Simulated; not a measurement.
Computed results, one entry a study.

HfO2 monolayer (2H): phonons and vibrational spectra. The cell holds 3 atoms: 1 Hf and 2 O. Its edges and angles: a = 3.084 Å, b = 3.084 Å, c = 28.700 Å, α = 90.0°, β = 90.0°, γ = 120.0°. Vacuum lies along c. The calculation used DFT PBEsol, scalar-relativistic, plane waves, PAW, with cutoff 420 eV, 12×12×1 k-mesh, 6×6×1 q-mesh, fixed occupations in one of its runs. The space group after relaxation (within 0.01 Å) is P-6m2. The area per atom is 2.75 Å² and the gap on the k-mesh is 2.00 eV. The highest optical mode at the zone centre (no LO-TO term) is 695 cm⁻¹. The lowest optical zone-centre mode is -174 cm⁻¹ and the largest Born charge (third of the trace) is 3.37 e. The lowest mode on the q mesh (acoustic modes at Γ apart) is -174 cm⁻¹. The highest frequency on the path or at a solved wavevector is 695 cm⁻¹. For “imaginary modes on the 6×6×1 q mesh” the answer is yes. It took 5 runs, 9.9 min in all on 8 threads of Arm Neoverse V1, shared host (the runs of this entry). Modes are clearly imaginary (beyond 10i cm⁻¹) at 7 of the 7 irreducible wavevectors, most at Γ (173.5i cm⁻¹), so this structure is not a minimum of the energy. Without the field, the optical modes at Γ span -174 to 695 cm⁻¹ (negative means imaginary). Values taken over the cell's volume include its vacuum. The program's warnings: phonon interpolation lacks quadrupole term, symmetry narrowed by fft grid and vibrations at or below zero. In a sheet or slab the interpolated bending branch near Γ is rough, since the rotational sum rule isn't imposed. Spin-orbit coupling is left out, which can matter for the heavy elements here. The starting cell was built on a prototype and not taken from a measurement. These are harmonic frequencies at zero temperature: anharmonic shifts, linewidths and thermal expansion are left out.

```
Hf O
1.0
     3.08377    0.00000    0.00000
    -1.54188    2.67062    0.00000
     0.00000    0.00000   28.70000
Hf O
1 2
Direct
  0.33333 0.66667 0.34843
  0.66667 0.33333 0.38877
  0.66667 0.33333 0.30810
```

[Logs are printed without paths, hosts, clocks, repeated set-up lines and the standing remarks that a program may print on its own settings, such as how far it seeks lower states.]

[Hosts, paths, dates, database ids (printed as entryN), source tags and the programs' standing remarks are cut or masked in the printed files.]
